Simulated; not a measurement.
# Is the response still linear at 0.5 V/Å? H-GaN-H chair monolayer

The dipole of a slab grows in proportion to a weak field along its normal. Does the weak-field slope carry to a strong field?

How it was computed: unnamed code, plane waves with PAW datasets (the program's set soft_2), LDA; atoms held at their relaxed places, 18 Å of vacuum, dipole correction, cell area 8.54 Å², 18×18 k-points, smearing 0.02585 eV. Without field the slab has a gap of 2.98 eV.

| run | field (V/Å) | dipole (e·Å) |
| --- | --- | --- |
| run 1 | −0.10 | −0.17782 |
| run 2 | 0.00 | −0.16125 |
| run 3 | 0.10 | −0.14463 |
| run 4 | 0.50 | ? |

**Question.** What value belongs in the row marked “?”, and how far can the other rows tell?

A least-squares line through the 3 rows shown has slope 0.165950 and intercept −0.161233; no row lies more than 0.00002 e·Å off it. A perfect conductor with that slope would be 180.95 × 0.16595 / 8.54 = 3.52 Å thick. At 0.50 it gives 0.165950 × 0.50 + (−0.161233) = −0.07826 e·Å, beyond the rows fitted. Rounding and scatter of the rows alone allow about ±0.00009 e·Å there.

The run itself gives −0.07751 e·Å: a miss of +0.00075 e·Å. That is under 1 % of the induced dipole, so the response is still linear.

Caveats: Ions are held, so this is the electronic response. Of the series that stay linear within 1 %, this collection keeps about one in seven, and it keeps all that bend.

Measured cost of this study's runs, whether or not they are used above (GaH2N, 4 atoms, cutoff 420 eV), all on 2 threads of Arm Neoverse V2, shared host:

| run | level | k-mesh | runs | wall time |
| --- | --- | --- | --- | --- |
| cell relaxation | LDA | 12×12×1 | 1 | 25 s |
| SCF, bands and DOS | LDA | 18×18×1 | 2 | 30 to 31 s each |
| SCF and bands | LDA | 18×18×1 | 3 | 7.3 to 8 s each |
| SCF and bands | PBE, spin-orbit | 12×12×1 | 2 | 21 s each |
